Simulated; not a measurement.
Records of electronic-structure calculations.

```
! title: InBi (model cell, started as layered BN type): from the cell to its phonons
! method: DFT LDA, scalar-relativistic, plane waves, PAW
! program: unnamed code
! settings of one run: cutoff 420 eV, 10×10×6 k-mesh, 2×2×1 q-mesh, Methfessel-Paxton occupations, smearing width 0.15 eV
! cost: 4 runs, 5.9 min in all on 4 threads of Arm Neoverse V2, shared host (the runs of this entry)
! notes: The structure was built from a prototype and need not be the compound’s stable phase. The program’s warnings: eigensolver not converged and vibrations at or below zero. The q mesh is too sparse to interpolate, so only the solved wavevectors are given. With no gap, or one that is small against the smearing, the frequencies hang on the k mesh and the smearing, most of all near Kohn anomalies. Spin-orbit coupling is left out, which can matter for the heavy elements here. A phonon run warned that its eigensolver left some bands unconverged in a pass. The starting cell was built on a prototype and not taken from a measurement, so the phase need not exist. [rest of the remark cut]
! space group after relaxation (within 0.01 Å): P6_3/mmc
! volume per atom: 35.0 Å³
! electronic character: no gap on this mesh
! highest optical mode at the zone centre (no LO-TO term): 131 cm⁻¹
! lowest optical zone-centre mode: -13.2 cm⁻¹
! lowest mode on the q mesh (acoustic modes at Γ apart): -16.4 cm⁻¹
! imaginary modes on the 2×2×1 q mesh: yes
CELL_PARAMETERS angstrom
5.13019 0.00000 0.00000
-2.56509 4.44287 0.00000
0.00000 0.00000 6.14528
ATOMIC_POSITIONS crystal
In 0.33333 0.66667 0.25000
In 0.66667 0.33333 0.75000
Bi 0.66667 0.33333 0.25000
Bi 0.33333 0.66667 0.75000
```

[Logs are printed without paths, hosts, clocks, repeated set-up lines and the standing remarks that a program may print on its own settings, such as how far it seeks lower states.]

[Hosts, paths, dates, database ids (printed as entryN), source tags and the programs' standing remarks are cut or masked in the printed files.]
